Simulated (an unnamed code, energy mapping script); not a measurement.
**TiBr2 in the CdI2 structure: exchange couplings from total energies**

Wanted: the magnetic order of TiBr2 in the CdI2 structure, its couplings and an estimate of its ordering temperature, by PBE+U (3 eV).

Main program and level: unnamed code; PBE with U = 3 eV on Ti d, ortho-atomic projectors; plane waves, U on orthogonalised atomic orbitals unless named otherwise, collinear spin, no spin–orbit coupling.

### Step 1. Starting point

It takes space group P-3m1 (No. 164, trigonal). Conventional cell: a = 3.921 Å, b = 3.921 Å, c = 6.149 Å, α = 90.00°, β = 90.00°, γ = 120.00°. Ti has 6 Br at 2.72 Å nearest. Nearest to Br lie 3 Ti at 2.72 Å. CdI2 prototype, lattice guessed from radii. Farther neighbours and most contacts between anions are not listed.

Coordinates:

```cif
data_structure
_symmetry_space_group_name_H-M 'P-3m1'
_symmetry_Int_Tables_number 164
_cell_length_a 3.9210
_cell_length_b 3.9210
_cell_length_c 6.1485
_cell_angle_alpha 90.000
_cell_angle_beta 90.000
_cell_angle_gamma 120.000
_cell_volume 81.86
loop_
_atom_site_label
_atom_site_type_symbol
_atom_site_symmetry_multiplicity
_atom_site_Wyckoff_symbol
_atom_site_fract_x
_atom_site_fract_y
_atom_site_fract_z
_atom_site_occupancy
Ti1 Ti 1 a 0.00000 0.00000 0.00000 1
Br1 Br 2 d 0.33333 0.66667 0.24615 1
```

This cell was built for the study (CdI2 prototype, lattice guessed from radii), not taken from an experiment; the compound need not form in this structure.

The cell was relaxed beforehand in the unnamed code under PBE with U = 2.4 eV on Ti d, ortho-atomic projectors, D3(BJ) dispersion, from parallel moments.

A Hubbard U penalises fractional filling of the shell. It raises the cost of virtual hops to the neighbours, so couplings that rest on such hops usually weaken.

### Step 2. Probe run

One run in the crystal's own cell, under PBE with U = 2.85 eV on Ti d, ortho-atomic projectors, shows which elements keep a moment. Transition or f elements with 0.3 μB or more enter the spin model; moments induced on other atoms do not.

input.yaml reads:

```yaml
crystal:
  lattice:
    - [3.920974148, 0.0, 0.0]
    - [-1.960487074, 3.39566322, 0.0]
    - [0.0, 0.0, 6.148506263]
  atoms:
    - { symbol: Ti, position: [0.0, 0.0, 0.0], spin: 1.0 }
    - { symbol: Br, position: [0.333333333, 0.666666667, 0.246151448] }
    - { symbol: Br, position: [0.666666667, 0.333333333, 0.753848552] }
magnetization:
  spin_polarized: true
kpoints:
  mp_grid: { grid: [8, 8, 4] }
hamiltonian:
  xc: pbe
  hubbard:
    sites: [{ species: Ti, l: d, u_eff: 2.85 }]
    projectors: ortho-atomic
scf:
  occupations: { method: fermi_dirac, width: 0.05 }
output:
  eigenvalues: true
```

On the command line:

```
dft run input.yaml --threads 4 --pin off --max-ram 8192MiB --backend cpu --events-out ev --progress --plain --runs-dir out
```

Numbers of over 12 decimals in the logs are rounded to 6 here.

The program printed:

```text
Engine: dft, aarch64-unknown-linux-gnu
Pseudopotentials: kind: paw
Pseudopotential: Ti, paw, valence charge 12, recommended cutoff 420 eV (normal), Ti.paw
Pseudopotential: Br, paw, valence charge 7, recommended cutoff 420 eV (normal), Br.paw
Functional definition: PBE
  parameter kappa = 0.804
  parameter beta = 0.066725
  exchange = pbe_x(kappa = kappa, mu = beta*pi^2/3)
  correlation = pbe_c(beta = beta)
Crystal: 3 atoms, lattice volume = 81.863 Å³
Basis set: ecut = 420 eV, 1617 PW (Γ)
Bands: 18, of which v1, the nominal top of the filled ones, is band 13 counted from 1 (12 counted from 0)
Symmetry: 12 space group operations
Space group: P-3m1 (ITA 164), of the structure as read, at distance tolerance 4.3e-5 Å
Magnetic group: BNS 164.85 (UNI 1315), of the structure as read, at distance tolerance 4.3e-5 Å
k-points: 35 of 256
Non-local potential: Ti, projectors of the file, l = 0: 3, l = 1: 2, l = 2: 3, l = 3: 1
Non-local potential: Br, projectors of the file, l = 0: 2, l = 1: 2, l = 2: 2
PAW form: soft (Blöchl's): semilocal exchange-correlation on the pseudo side does not see the compensation charge
PAW one-centre angular grid: Ti, 590 points (default); XC on 64 Gauss nodes
PAW one-centre angular grid: Br, 110 points (default); XC on 64 Gauss nodes
Initial density: superposition of atomic densities (chi_scale 0.1, normalization cell, long waves kept (reshape's long-wave potential 0.09 eV rms))
Starting moments: Σ|m| = 1 μB on 1 of 3 sites
Initial wavefunctions: pseudopotential atomic-orbital guess
Functional: x = pbe(κ = 0.804, μ = 0.219515), c = pbe(β = 0.066725)
SCF iter   1: F=—  HF=-8070.222153 eV  |F-HF|=—  |Δ(HF+E_count)|=         —  Δρ=1.02e-1 (↑1.02e-1 ↓3.38e-2)  dr2=3.19e1  dr2_m=1.12e0  M=2.022 μB ∫|m|=2.620 μB  β_m=1.00  ethr=3.10e-3  ⟨swp⟩=6.1  Hψ=6534  notcnv=0
preconditioner: auto → Kerker (q_TF=auto, 2.254 Å⁻¹)  [metal: Δε(μ)=0.001 eV  Ē_g=6.806 eV  σ=0.050 eV  W_gap=0.01  n_scr=22 (ndim 8)  ℏωp=17.4 eV  f_vac=0.015  D(μ)=4.87/eV (n_scr^D=42)]
spin=Collinear: Kerker preconditioning applied to the charge; magnetization (m = ρ↑ − ρ↓) channel mixes plain (no charge-response kernel on spin).
SCF iter   2: F=—  HF=-8067.355597 eV  |F-HF|=—  |Δ(HF+E_count)|=    2.87e0  Δρ=2.07e-2 (↑2.07e-2 ↓1.78e-2)  dr2=3.14e0  dr2_m=7.01e-2  M=2.000 μB ∫|m|=2.305 μB  β_m=0.30  ethr=3.10e-3  ⟨swp⟩=3.1  Hψ=3391  notcnv=0
SCF iter   3: F=—  HF=-8067.353123 eV  |F-HF|=—  |Δ(HF+E_count)|=   2.47e-3  Δρ=2.22e-2 (↑2.22e-2 ↓1.13e-2)  dr2=1.45e0  dr2_m=1.00e-1  M=2.000 μB ∫|m|=2.216 μB  β_m=0.30  ethr=3.10e-3  ⟨swp⟩=2.1  Hψ=1892  notcnv=0
[...]
SCF 1 converged in 16 iterations: F = -8067.991908 eV  dr2 = 2.77e-9
[...]
Symmetry: 4 space group operations
k-points: 78 of 256
[...]
Starting moments: Σ|m| = 1 μB on 1 of 3 sites; this step starts from the density that it was given
[...]
spin=Collinear: Resta preconditioning applied to the charge; magnetization (m = ρ↑ − ρ↓) channel mixes plain (no charge-response kernel on spin).
[...]
SCF 2 converged in 4 iterations: F = -8067.991908 eV  dr2 = 4.87e-9
an SCF along what the orbitals of the run's state read of its open shells (or to have them read: on a GPU, or by another smearing), with 8 of the crystal's symmetry operations given up (78 k-points in place of 35), reached no lower state that the run goes on to. This is no proof of a minimum
the search or the solves at the SCF's close seem to have found levels that the self-consistency loop had missed (the run counts 1). By its estimate they hold under 1e-12 electrons; where the run keeps them, the occupations were computed again with them
SCF converged after 16 iterations
an eigenvalue changed by more than its tolerance at an iteration that met the thresholds in force, so the SCF went on 2 times, its first undamped step at iteration 15: the last check found none over its tolerance
Magnetization: 2.0000 μB (14.0000 up, 12.0000 down)
Absolute magnetization: 2.0770 μB (∫|ρ↑−ρ↓|, with the PAW one-centre terms)
Spin contamination: 0.0063 ħ² per cell (⟨S²⟩ above its minimum at these occupations)
Per-site moments (μB) at R_I (Å): [(1.639187, 1.123277), (-0.00857173, 1.123277), (-0.00857173, 1.123277)]
Free energy (F): -8067.991908 eV
Harris-Foulkes:  -8067.991908 eV  (|F-HF|=2.43e-9)
Internal energy: -8067.991908 eV  (E = F + TS)
E sigma→0 (E₀):  -8067.991908 eV
Fermi energy:    6.778257 eV
--- Per-component energies (eV) ---
  E_band       = -264.389307
  E_kinetic    = 539.106140
  E_local      = -1882.727663  (includes V_loc(G=0)·N_el)
  E_nonlocal   = 154.335735
  E_hartree    = 726.166546
  E_xc         = -625.917311
  E_vxc        = -328.225860  (∫ρ·V_xc dr)
  E_hubbard    = 0.921743  (on-site DFT+U / exact-exchange correction)
  E_vhub       = -1.964669  (the Hubbard potential's part of the band-sum identity)
  E_paw        = -5543.394644  (= ΣΔE_a)
  E_vpaw       = -197.248052  (= ΣTr[D̂ρ^β])
  E_aug_tail   = 0.000134  (compensation charges beyond the density's cutoff)
  E_ewald      = -1436.482588
  E_smearing   = -0.000000  (= −TS)
  E_closure    = -0.000000  (closes the sum)
  Σ components = -8067.991908   (vs F -8067.991908, Δ=0.00e0)
--- Band table (eV; the first three rows and the last of 70) ---
  k-point 0 ↑: bands = [... 9 lower, 3.5129, 3.5129, 3.8140, 4.6717, 4.6717, 7.9309, 8.5728, 8.9346, ... 1 higher]
  k-point 1 ↑: bands = [... 9 lower, 3.1860, 3.4528, 3.4528, 4.6646, 4.6646, 7.9189, 9.0084, 9.0084, ... 1 higher]
  k-point 2 ↑: bands = [... 9 lower, 2.5579, 3.3876, 3.3876, 4.6576, 4.6576, 7.9081, 9.0850, 9.0850, ... 1 higher]
  k-point 34 ↓: bands = [... 9 lower, 2.0281, 2.9199, 2.9386, 8.9663, 9.7684, 9.8096, 10.0804, 10.1716, ... 1 higher]
Occupation matrices written to <dir>
```

It took 10 s on 4 threads of Arm Neoverse V2, shared host; peak memory 0.79 GiB; 38 s of CPU time.

In the SCF lines HF is the Harris–Foulkes energy and dr2 the Hartree energy of the density residual, in eV; the loop may stop once dr2 is under the threshold and the program's other checks hold. Hψ counts applications of the Hamiltonian.

Spin moment in the sphere by atom:

| atom | spin moment in the sphere (μB) |
| --- | --- |
| Ti1 | 1.64 |
| Br2 | -0.01 |
| Br3 | -0.01 |

The run ends ferromagnetic; Ti carries the moments.

### Step 3. A run to fix the orbital filling

A corrected shell can settle in several orbital fillings. One parallel run, with an occupation width a fifth wider than the orders use, therefore is to supply the occupation matrices. All orders start from them.

input.yaml, the sections that differ from step 2:

```yaml
kpoints:
  mp_grid: { grid: [7, 7, 4] }
hamiltonian:
  xc: pbe
  hubbard:
    sites: [{ species: Ti, l: d, u_eff: 3.0 }]
    projectors: ortho-atomic
scf:
  occupations: { method: fermi_dirac, width: 0.06 }
# crystal, magnetization, output: as in step 2
```

The program printed:

```text
[...]
Crystal: 3 atoms, lattice volume = 81.863 Å³
Basis set: ecut = 420 eV, 1617 PW (Γ)
Bands: 18, of which v1, the nominal top of the filled ones, is band 13 counted from 1 (12 counted from 0)
Symmetry: 12 space group operations
[...]
k-points: 28 of 196
[...]
Starting moments: Σ|m| = 1 μB on 1 of 3 sites
[...]
SCF iter   1: F=—  HF=-8070.035012 eV  |F-HF|=—  |Δ(HF+E_count)|=         —  Δρ=1.01e-1 (↑1.01e-1 ↓3.28e-2)  dr2=3.09e1  dr2_m=1.12e0  M=2.019 μB ∫|m|=2.625 μB  β_m=1.00  ethr=3.10e-3  ⟨swp⟩=6.1  Hψ=5203  notcnv=0
[...]
SCF iter  16: F=-8067.943675 eV  HF=-8067.943675 eV  |F-HF|=2.82e-9  |Δ(HF+E_count)|=   6.16e-9  Δρ=1.35e-6 (↑1.35e-6 ↓5.66e-7)  dr2=3.29e-9  dr2_m=1.49e-10  M=2.000 μB ∫|m|=2.079 μB  ethr=2.33e-11  ⟨swp⟩=1.1  Hψ=2985  notcnv=0
SCF 1 converged in 16 iterations: F = -8067.943675 eV  dr2 = 3.29e-9
[...]
Symmetry: 4 space group operations
k-points: 60 of 196
[...]
SCF 2 converged in 4 iterations: F = -8067.943675 eV  dr2 = 5.90e-9
[...]
SCF converged after 16 iterations
[...]
Magnetization: 2.0000 μB (14.0000 up, 12.0000 down)
Absolute magnetization: 2.0771 μB (∫|ρ↑−ρ↓|, with the PAW one-centre terms)
[...]
Per-site moments (μB) at R_I (Å): [(1.640956, 1.123277), (-0.00873384, 1.123277), (-0.00873384, 1.123277)]
Free energy (F): -8067.943675 eV
[...]
Internal energy: -8067.943675 eV  (E = F + TS)
E sigma→0 (E₀):  -8067.943675 eV
Fermi energy:    6.766782 eV
[...]
--- Band table (eV; the first three rows and the last of 56) ---
  k-point 0 ↑: bands = [... 9 lower, 3.5171, 3.5171, 3.8190, 4.5862, 4.5862, 7.9791, 8.5795, 8.9687, ... 1 higher]
  k-point 1 ↑: bands = [... 9 lower, 3.1910, 3.4571, 3.4571, 4.5792, 4.5792, 7.9682, 9.0424, 9.0424, ... 1 higher]
  k-point 2 ↑: bands = [... 9 lower, 2.5666, 3.3919, 3.3919, 4.5721, 4.5721, 7.9576, 9.1188, 9.1188, ... 1 higher]
  k-point 27 ↓: bands = [... 9 lower, 2.0566, 2.9132, 2.9603, 9.0483, 9.7665, 9.7929, 10.0900, 10.2702, ... 1 higher]
Occupation matrices written to <dir>
```

The job ended after 7.6 s (4 threads; peak memory 0.68 GiB).

This step gave:

```yaml
final_state: ferromagnetic
electrons_in_the_corrected_shells: 2.666 e
largest_moment: 1.641 μB
```

### Step 4. Parallel start in cell A (6 atoms)

The parallel order is the zero of energy for this cell and mesh.

input.yaml reads:

```yaml
crystal:
  lattice:
    - [-3.920974148, 0.0, 0.0]
    - [0.0, 0.0, -6.148506263]
    - [0.0, -6.79132644, 0.0]
  atoms:
    - { symbol: Ti, position: [0.5, 0.0, 0.5], spin: 1.0 }
    - { symbol: Ti, position: [0.0, 0.0, 0.0], spin: 1.0 }
    - { symbol: Br, position: [0.500000001, 0.753848552, 0.166666666] }
    - { symbol: Br, position: [0.0, 0.753848552, 0.666666666] }
    - { symbol: Br, position: [0.0, 0.246151448, 0.333333334] }
    - { symbol: Br, position: [0.499999999, 0.246151448, 0.833333334] }
magnetization:
  spin_polarized: true
kpoints:
  mp_grid: { grid: [6, 4, 4] }
hamiltonian:
  xc: pbe
  hubbard:
    sites:
      - { species: Ti, l: d, u_eff: 3.0 }
      - { site: 0, l: d, u_eff: 3.0, starting_ns: [{ spin: up, occupation_matrix: ti1_major }, { spin: down, occupation_matrix: ti1_minor }] }
      - { site: 1, l: d, u_eff: 3.0, starting_ns: [{ spin: up, occupation_matrix: ti1_major }, { spin: down, occupation_matrix: ti1_minor }] }
    projectors: ortho-atomic
    occupation_matrices:
      ti1_major:
        matrix:
          - [0.048, 0.0, 0.0, 0.0, 0.0]
          - [0.0, 0.563, 0.0, 0.0, -0.417]
          - [0.0, 0.0, 0.563, -0.417, 0.0]
          - [0.0, 0.0, -0.417, 0.574, 0.0]
          - [0.0, -0.417, 0.0, 0.0, 0.574]
      ti1_minor:
        matrix:
          - [0.032, 0.0, 0.0, 0.0, 0.0]
          - [0.0, 0.09, 0.0, 0.0, 0.047]
          - [0.0, 0.0, 0.09, 0.047, 0.0]
          - [0.0, 0.0, 0.047, 0.066, 0.0]
          - [0.0, 0.047, 0.0, 0.0, 0.066]
scf:
  occupations: { method: fermi_dirac, width: 0.05 }
output:
  eigenvalues: true
  write_density: true
  write_potential: true
  elf: true
  volumetric_format: npy
```

The program printed:

```text
[...]
Crystal: 6 atoms, lattice volume = 163.726 Å³
Basis set: ecut = 420 eV, 3215 PW (Γ)
Bands: 33, of which v1, the nominal top of the filled ones, is band 26 counted from 1 (25 counted from 0)
Symmetry: 8 space group operations
[...]
k-points: 40 of 96
[...]
Starting moments: Σ|m| = 2 μB on 2 of 6 sites
[...]
SCF iter   1: F=—  HF=-16142.058756 eV  |F-HF|=—  |Δ(HF+E_count)|=         —  Δρ=9.04e-2 (↑9.04e-2 ↓3.26e-2)  dr2=4.88e1  dr2_m=1.82e0  M=4.003 μB ∫|m|=4.349 μB  β_m=1.00  ethr=3.10e-3  ⟨swp⟩=8.0  Hψ=12480  notcnv=0
[...]
SCF iter  15: F=-16135.887336 eV  HF=-16135.887336 eV  |F-HF|=7.12e-9  |Δ(HF+E_count)|=   1.35e-8  Δρ=7.13e-7 (↑7.13e-7 ↓4.93e-7)  dr2=8.11e-9  dr2_m=3.72e-11  M=4.000 μB ∫|m|=4.158 μB  ethr=7.92e-12  ⟨swp⟩=1.0  Hψ=7677  notcnv=0
SCF 1 converged in 15 iterations: F = -16135.887336 eV  dr2 = 8.11e-9
[...]
SCF converged after 15 iterations
[...]
Magnetization: 4.0000 μB (28.0000 up, 24.0000 down)
Absolute magnetization: 4.1543 μB (∫|ρ↑−ρ↓|, with the PAW one-centre terms)
[...]
Per-site moments (μB) at R_I (Å): [(1.640966, 1.123277), (1.640966, 1.123277), (-0.00873758, 1.123277), (-0.00873758, 1.123277), (-0.00873758, 1.123277), (-0.00873758, 1.123277)]
Free energy (F): -16135.887336 eV
[...]
Internal energy: -16135.887336 eV  (E = F + TS)
E sigma→0 (E₀):  -16135.887336 eV
Fermi energy:    6.762109 eV
[...]
--- Specified on-site occupations, and those of the state reported ---
  electrons in the specified blocks: 5.3320 specified, 5.3313 found
  site 1 (l=d) ↑: largest change of an orbital's occupation 0.0006; electrons 2.3220 specified, 2.3213 found; spectral distance 0.0009
[...]
site 0 (l=d) ↓: largest change of an orbital's occupation 0.0004; electrons 0.3440 specified, 0.3443 found; spectral distance 0.0007
[...]
--- Band table (eV; the first three rows and the last of 80) ---
  k-point 0 ↑: bands = [... 22 lower, 3.5172, 3.8190, 4.5861, 4.5862, 4.7500, 5.4828, 7.9790, 8.2393, ... 3 higher]
  k-point 1 ↑: bands = [... 22 lower, 3.2755, 3.7272, 4.6995, 4.7622, 4.8016, 5.3902, 8.0927, 8.2380, ... 3 higher]
  k-point 2 ↑: bands = [... 22 lower, 3.3878, 3.3878, 4.7629, 4.7629, 5.1406, 5.1406, 8.1810, 8.1810, ... 3 higher]
  k-point 39 ↓: bands = [... 22 lower, 2.9547, 2.9547, 8.5379, 8.5379, 9.7116, 9.7116, 9.8594, 9.8594, ... 3 higher]
Occupation matrices written to <dir>
```

Elapsed: 14 s, on 4 threads; peak memory 0.73 GiB; 54 s of CPU time.

Spin moment in the sphere by atom:

| atom | spin moment in the sphere (μB) |
| --- | --- |
| Ti1 | 1.64 |
| Ti2 | 1.64 |
| Br3 | -0.01 |
| Br4 | -0.01 |
| Br5 | -0.01 |
| Br6 | -0.01 |

The run ends ferromagnetic.

Spin density in the bc plane at fractional x = 0.000, with atoms of Ti and Br within 0.2 Å of it.

Ten even steps from '0' (0.0 e/Å³) to '9' (1.3 e/Å³), each cell a mean:
```
85000000000000004
33100000000000000
01000000000000000
00000000000000000
00000000000000000
00000000000000000
00000000000000000
00000000000000000
00000000000000000
00000000000000000
00000000000000000
00000000000000000
00000000000000000
00000000000000000
00000000000000000
10000000000000012
41000000000000027
93000000000000017
```
Columns run along b (6.1 Å), rows up along c (6.8 Å). Atoms in or near the plane, at fractional coordinates: Ti at (0.00, 0.00), Br at (0.75, 0.67), Br at (0.25, 0.33).

ELF in the bc plane at fractional x = 0.000, with atoms of Ti and Br within 0.2 Å of it. It is the smooth field of the valence electrons, not physical close to the nuclei.

Ten even steps from '0' (0.00) to '9' (0.89), each cell a mean:
```
37300000000000044
78410000001343113
23210000025788620
11100000058999973
20000000279954896
30000000389700497
20000000289811697
10123210159988985
12577752016898862
26899996101455421
48963799400001001
58810299610000001
58831499610000001
37998998400000001
12699985100000121
31146642000000156
55101100000000168
05300000000000153
```
Columns run along b (6.1 Å), rows up along c (6.8 Å). Atoms in or near the plane, at fractional coordinates: Ti at (0.00, 0.00), Br at (0.75, 0.67), Br at (0.25, 0.33).

(Continued in part 2 of 2.)

[Logs and program files are shortened in this print: banners, set-up blocks, solver, clock and traceback lines can be left out without a mark of their own.]

[Logs are printed without paths, hosts, clocks, repeated set-up lines and the standing remarks that a program may print on its own settings, such as how far it seeks lower states.]

[Hosts, paths, dates, database ids (printed as entryN), source tags and the programs' standing remarks are cut or masked in the printed files.]

[Where a cell is said to come from a database of computed structures, the database is the Materials Project.]
